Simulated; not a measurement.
# Optical response of CoAsS3 (model structure), part 2 of 3

What colour and refractive index does CoAsS3 (model structure) have at this level of theory? The cell was made here by substitution or stacking, whether or not such a phase is known. It was built so: All Bi replaced by As and O replaced by S in the P4mm structure of CoBiO3.

DFT, PBE+U, plane-wave PAW, default files, scalar-relativistic, independent-particle optical response without local fields.

So far: The structure; Relaxation. The relaxed cell has a = 4.425, c = 4.768 Å (conventional setting).

### Step 3. Ground state and bands

The self-consistent density comes first; it also tells whether there is a gap, which decides the occupations and the need for a Drude term.

This step: DFT, PBE+U, plane-wave PAW, default files, scalar-relativistic, ground state.

Input file input.yaml:

```yaml
crystal:
  lattice:
    - [4.4248737834, 0.0, 0.0]
    - [0.0, 4.4248737834, 0.0]
    - [0.0, 0.0, 4.7675869814]
  atoms:
    - { symbol: As, position: [0.0, 0.0, -0.0192633243] }
    - { symbol: Co, position: [0.5, 0.5, 0.6293973169], spin: 2.0 }
    - { symbol: S, position: [0.0, 0.5, 0.7303418246] }
    - { symbol: S, position: [0.5, 0.5, 0.1576862981] }
    - { symbol: S, position: [0.5, 0.0, 0.7303418246] }
magnetization:
  spin_polarized: true
kpoints:
  mp_grid: { grid: [5, 5, 5] }
  band_path:
    path:
      - [[0.0, 0.0, 0.0], [0.0, 0.5, 0.0], [0.5, 0.5, 0.0], [0.0, 0.0, 0.0], [0.0, 0.0, 0.5], [0.0, 0.5, 0.5], [0.5, 0.5, 0.5], [0.0, 0.0, 0.5]]
      - [[0.0, 0.5, 0.0], [0.0, 0.5, 0.5]]
      - [[0.5, 0.5, 0.0], [0.5, 0.5, 0.5]]
    npoints: 7
scf:
  occupations: { method: fermi_dirac, width: 0.05 }
  n_extra_bands: 9
hamiltonian:
  xc: pbe
  pseudopotentials: { kind: paw }
  hubbard: [{ species: Co, l: d, u_eff: 3.3 }]
output:
  forces: true
  stress: true
  populations: true
  write_bands: true
  write_density: true
  write_potential: true
  elf: true
  volumetric_format: npy
```

Run with:

```sh
$ dft run input.yaml --threads 2 --pin off --max-ram 5120MiB --backend cpu --events-out ev --progress --plain --runs-dir out
```

Numbers of over 12 decimals in the logs are rounded to 6 here.

Output:

```text
[...]
Crystal: 5 atoms, lattice volume = 93.347 Å³
Basis set: ecut = 420 eV, 1815 PW (Γ), exchange–correlation on 60×60×64 points (8 copies of the dense FFT grid, shifted against one another)
Bands: 34, of which v1, the nominal top of the filled ones, is band 25 counted from 1 (24 counted from 0)
Symmetry: 8 space group operations
[...]
k-points: 18 of 125 (time reversal used)
[...]
Starting moments: Σ|m| = 2 μB on 1 of 5 sites
[...]
SCF iter   1: F=—  HF=-12692.047431 eV  |F-HF|=—  |Δ(HF+E_count)|=         —  Δρ=1.97e-1 (↑5.46e-2 ↓1.97e-1)  dr2=6.33e1  dr2_m=4.61e0  M=0.318 μB ∫|m|=0.398 μB  β_m=0.30  ethr=3.10e-3  ⟨swp⟩=6.0  Hψ=5237  notcnv=0  defer=2
[...]
SCF iter  23: F=-12686.001337 eV  HF=-12686.001337 eV  |F-HF|=5.60e-9  |Δ(HF+E_count)|=   1.26e-9  Δρ=2.14e-6 (↑2.14e-6 ↓1.03e-6)  dr2=7.74e-9  dr2_m=4.84e-10  M=0.371 μB ∫|m|=1.581 μB  ethr=1.73e-10  ⟨swp⟩=6.0  Hψ=6339  notcnv=0
SCF 1 converged in 23 iterations: F = -12686.001337 eV  dr2 = 7.74e-9
[...]
Symmetry: 2 space group operations
k-points: 39 of 125 (time reversal used)
[...]
SCF iter   4: F=—  HF=-12686.001337 eV  |F-HF|=—  |Δ(HF+E_count)|=   1.44e-1  Δρ=5.04e-5 (↑5.04e-5 ↓3.94e-5)  dr2=5.68e-6  dr2_m=1.53e-7  M=0.370 μB ∫|m|=1.582 μB  ethr=3.14e-6  ⟨swp⟩=1.0  Hψ=7083  notcnv=0
an SCF towards Hund's moment on open shells that bore less, with 6 of the crystal's symmetry operations given up (39 k-points in place of 18), reached no lower state that the run goes on to. This is no proof of a minimum
Symmetry: 1 space group operations
k-points: 63 of 125 (time reversal used)
Starting moments: Σ|m| = 3 μB on 1 of 5 sites
SCF iter   1: F=—  HF=-12690.292925 eV  |F-HF|=—  |Δ(HF+E_count)|=         —  Δρ=2.26e-1 (↑2.31e-2 ↓2.26e-1)  dr2=5.68e1  dr2_m=1.03e1  M=0.562 μB ∫|m|=0.657 μB  β_m=0.30  ethr=3.10e-3  ⟨swp⟩=6.8  Hψ=18996  notcnv=0
[...]
SCF iter  21: F=-12686.001337 eV  HF=-12686.001337 eV  |F-HF|=1.43e-8  |Δ(HF+E_count)|=   1.46e-9  Δρ=2.74e-6 (↑2.74e-6 ↓1.95e-6)  dr2=1.47e-8  dr2_m=2.07e-10  M=0.371 μB ∫|m|=1.581 μB  ethr=3.40e-11  ⟨swp⟩=5.2  Hψ=22966  notcnv=0
SCF 2 converged in 21 iterations: F = -12686.001337 eV  dr2 = 1.47e-8
an SCF from ferromagnetic starting moments (0.00, 3.00, 0.00, 0.00, 0.00 Bohr magnetons, atom by atom) closed no lower than the state that the run had reached (+0.00 meV in free energy), which stands; the SCF set out from the atoms and, under a Hubbard term, can stand on another filling of the shells than the run's state, so that by this SCF it is not known whether that order lies lower
NSCF: frozen V_eff on 66 k-points
SCF converged after 23 iterations
an eigenvalue changed by more than its tolerance at an iteration that met the thresholds in force, so the SCF went on 1 time: the last check found none over its tolerance
Magnetization: 0.3707 μB (25.1854 up, 24.8146 down)
Absolute magnetization: 1.5792 μB (∫|ρ↑−ρ↓|, with the PAW one-centre terms)
[...]
Per-site moments (μB) at R_I (Å): [(-0.012045, 1.037008), (0.936889, 0.927681), (-0.089651, 0.933972), (-0.207198, 0.927681), (-0.089651, 0.933972)]
Free energy (F): -12686.001337 eV
[...]
Internal energy: -12685.978097 eV  (E = F + TS)
E sigma→0 (E₀):  -12685.989717 eV
Entropy (-TS):   -0.023240 eV (-4.648 meV/atom)
Fermi energy:    7.992488 eV
[...]
--- Forces (eV/Å), atoms counted from 1 ---
  atom   1  As    -0.00000000     0.00000000     0.00110095
  atom   2  Co    -0.00000000     0.00000000     0.00102648
  atom   3  S     -0.00000000     0.00000000    -0.00007834
  atom   4  S      0.00000000     0.00000000    -0.00197158
  atom   5  S      0.00000000     0.00000000    -0.00007834
  max |Σ_I F_I| component: 8.43e-7 eV/Å
--- Stress (GPa, compression-positive) ---
       -0.004505       0.000000       0.000000
        0.000000      -0.004505       0.000000
        0.000000       0.000000       0.007029
  P = ⅓ Tr σ = -0.0007 GPa (-0.007 kbar)
--- Band table (eV; the first three rows and the last of 36) ---
  k-point 0 ↑: bands = [... 21 lower, 6.3074, 6.3074, 7.6945, 7.7941, 7.8728, 7.8728, 8.4527, 11.4922, ... 5 higher]
  k-point 1 ↑: bands = [... 21 lower, 6.3280, 6.3280, 7.3540, 7.6134, 7.7607, 7.7607, 8.7615, 11.4408, ... 5 higher]
  k-point 2 ↑: bands = [... 21 lower, 6.3218, 6.4164, 7.0971, 7.5038, 7.6342, 7.6342, 8.8051, 11.3307, ... 5 higher]
  k-point 17 ↓: bands = [... 21 lower, 6.7686, 7.1972, 8.0478, 8.1849, 10.4233, 11.3863, 11.4764, 11.8446, ... 5 higher]
Occupation matrices written to <dir>
--- Löwdin populations: 5 sites ---
  site symbol       q [e]    m [muB]
     0     As     14.5862    -0.0137
     1     Co     16.4310     0.9837
     2      S      6.1320    -0.1279
     3      S      6.3696    -0.3429
     4      S      6.1320    -0.1279
  spilling = 0.006984 (of n_electrons = 50.000000)
```

Elapsed: 2 min, on 2 threads of Arm Neoverse V2, shared host; peak memory 0.86 GiB; 3.9 min of CPU time.

Numbers from this step:

| Property | Result |
| --- | --- |
| free energy | -12686.0013 eV |
| Fermi energy | 7.992 eV |
| magnetization | 0.3707 μB |
| absolute magnetization | 1.579 μB |
| site moments | -0.01205, 0.9369, -0.08965, -0.2072, -0.08965 μB |
| electrons | 50 |
| symmetry operations | 8 |
| pressure | -6.61e-4 GPa |
| volume | 93.35 Å³ |
| gap on the path | 0 eV |

There are states at the Fermi level within the smearing, so the occupations stay smeared and the carriers get a Drude term. The cell is left with a pressure of 0.0 GPa after its relaxation.

Both spins together. The electronic bands at the labelled points (eV, zero at the Fermi level; # counts the bands kept):

| point | #28 | #29 | #30 | #31 | #32 | #33 | #34 | #35 |
| --- | --- | --- | --- | --- | --- | --- | --- | --- |
| Γ | -0.22 | -0.22 | -0.20 | -0.12 | -0.12 | 0.19 | 0.46 | 1.61 |
| 0.43 of the way | -0.47 | -0.22 | -0.12 | -0.01 | 0.74 | 1.28 | 1.38 | 1.66 |
| X | -0.96 | -0.76 | 0.07 | 0.21 | 0.47 | 1.32 | 2.12 | 2.43 |
| 0.57 of the way | -0.68 | -0.64 | -0.61 | -0.58 | 1.49 | 2.10 | 2.54 | 2.55 |
| M | -0.48 | -0.48 | -0.33 | -0.28 | 1.49 | 2.66 | 2.70 | 2.82 |
| 0.57 of the way | -0.81 | -0.54 | -0.48 | -0.27 | 1.23 | 1.45 | 1.45 | 1.72 |
| Γ | -0.22 | -0.22 | -0.20 | -0.12 | -0.12 | 0.19 | 0.46 | 1.61 |
| 0.57 of the way | -0.43 | -0.30 | -0.30 | -0.29 | -0.26 | -0.26 | 0.82 | 1.57 |
| Z | -0.58 | -0.51 | -0.37 | -0.37 | -0.25 | -0.25 | 0.80 | 1.55 |
| 0.43 of the way | -0.64 | -0.41 | -0.28 | -0.22 | 0.73 | 0.73 | 1.65 | 1.86 |
| R | -0.40 | -0.32 | 0.12 | 0.28 | 1.86 | 2.20 | 2.43 | 2.44 |
| 0.43 of the way | -0.18 | 0.23 | 0.40 | 0.98 | 2.27 | 2.40 | 2.44 | 2.58 |
| A | 0.36 | 0.57 | 0.57 | 2.26 | 2.82 | 3.19 | 3.19 | 3.23 |
| 0.57 of the way | -0.43 | -0.10 | -0.07 | 0.92 | 0.94 | 1.09 | 1.44 | 2.49 |
| Z | -0.58 | -0.51 | -0.37 | -0.37 | -0.25 | -0.25 | 0.80 | 1.55 |
| jump to X | -0.96 | -0.76 | 0.07 | 0.21 | 0.47 | 1.32 | 2.12 | 2.43 |
| 0.57 of the way | -0.37 | -0.28 | -0.16 | -0.15 | 1.29 | 1.86 | 2.39 | 2.65 |
| R | -0.40 | -0.32 | 0.12 | 0.28 | 1.86 | 2.20 | 2.43 | 2.44 |
| jump to M | -0.48 | -0.48 | -0.33 | -0.28 | 1.49 | 2.66 | 2.70 | 2.82 |
| 0.43 of the way | -0.26 | -0.17 | -0.17 | 0.15 | 2.24 | 2.82 | 3.06 | 3.06 |
| A | 0.36 | 0.57 | 0.57 | 2.26 | 2.82 | 3.19 | 3.19 | 3.23 |

Spin density in the ac plane at fractional y = 0.500, with atoms of Co and S within 0.2 Å of it.

Values in e/Å³, 15 rows by 14 columns, each cell a mean:
```
 0.0  0.0  0.0  0.0  0.0  0.0  0.0  0.0  0.0  0.0  0.0  0.0  0.0  0.0
 0.0  0.0  0.0  0.0  0.0  0.0  0.0  0.0  0.0  0.0  0.0  0.0  0.0  0.0
 0.0  0.0  0.0  0.0  0.0  0.0  0.1  0.2  0.1  0.0  0.0  0.0  0.0  0.0
 0.0  0.0 -0.1  0.0  0.0  0.1  0.4  0.6  0.2  0.0  0.0  0.0 -0.1  0.0
 0.0 -0.1 -0.1  0.0  0.1  0.2  1.1  1.8  0.5  0.2  0.0  0.0 -0.1  0.0
 0.0  0.0  0.0  0.0  0.1  0.4  1.7  2.7  0.9  0.3  0.0  0.0  0.0  0.0
 0.0  0.0  0.0  0.0  0.0  0.1  0.6  1.1  0.3  0.1  0.0  0.0  0.0  0.0
 0.0  0.0  0.0  0.0  0.0  0.0  0.2  0.3  0.1  0.0  0.0  0.0  0.0  0.0
 0.0  0.0  0.0  0.0  0.0  0.0  0.0  0.0  0.0  0.0  0.0  0.0  0.0  0.0
 0.0  0.0  0.0  0.0  0.0  0.0  0.0  0.0  0.0  0.0  0.0  0.0  0.0  0.0
 0.0  0.0  0.0  0.0  0.0 -0.1 -0.1 -0.1 -0.1  0.0  0.0  0.0  0.0  0.0
 0.0  0.0  0.0  0.0  0.0 -0.1  0.0  0.0 -0.1  0.0  0.0  0.0  0.0  0.0
 0.0  0.0  0.0  0.0  0.0  0.0  0.0  0.0  0.0  0.0  0.0  0.0  0.0  0.0
 0.0  0.0  0.0  0.0  0.0 -0.1 -0.1 -0.1 -0.1  0.0  0.0  0.0  0.0  0.0
 0.0  0.0  0.0  0.0  0.0  0.0 -0.1 -0.1 -0.1  0.0  0.0  0.0  0.0  0.0
```
Atoms in or near the plane, at fractional coordinates: Co at (0.50, 0.63), S at (0.00, 0.73), S at (0.50, 0.16).

Valence density in the ac plane at fractional y = 0.500, with atoms of Co and S within 0.2 Å of it. It is the smooth field of the valence electrons, not physical close to the nuclei.

Values in e/Å³, 15 rows by 14 columns, each cell a mean:
```
 0  0  0  0  0  0  0  1  0  0  0  0  0  0
 1  1  0  0  0  0  0  0  0  0  0  0  1  1
 1  1  1  0  0  0  1  1  0  0  0  1  1  1
 0  1  1  1  1  1  4  5  3  1  0  1  1  1
 1  1  1  1  1  3 18 26 10  2  1  1  1  1
 1  1  1  0  1  4 26 39 14  2  1  1  1  1
 1  1  0  0  1  2 10 14  6  1  0  0  0  1
 0  0  0  0  0  1  1  2  1  0  0  0  0  0
 0  0  0  0  0  0  1  1  0  0  0  0  0  0
 0  0  0  0  0  0  1  1  1  0  0  0  0  0
 0  0  0  0  0  1  1  1  1  1  0  0  0  0
 0  0  0  0  1  1  1  1  1  1  0  0  0  0
 0  0  0  0  1  1  1  0  1  1  0  0  0  0
 0  0  0  0  1  1  1  1  1  1  0  0  0  0
 0  0  0  0  0  1  1  1  1  1  0  0  0  0
```
Atoms in or near the plane, at fractional coordinates: Co at (0.50, 0.63), S at (0.00, 0.73), S at (0.50, 0.16).

(Part 2 of 3 ends here.)

[Logs are printed without paths, hosts, clocks, repeated set-up lines and the standing remarks that a program may print on its own settings, such as how far it seeks lower states.]

[Hosts, paths, dates, database ids (printed as entryN), source tags and the programs' standing remarks are cut or masked in the printed files.]
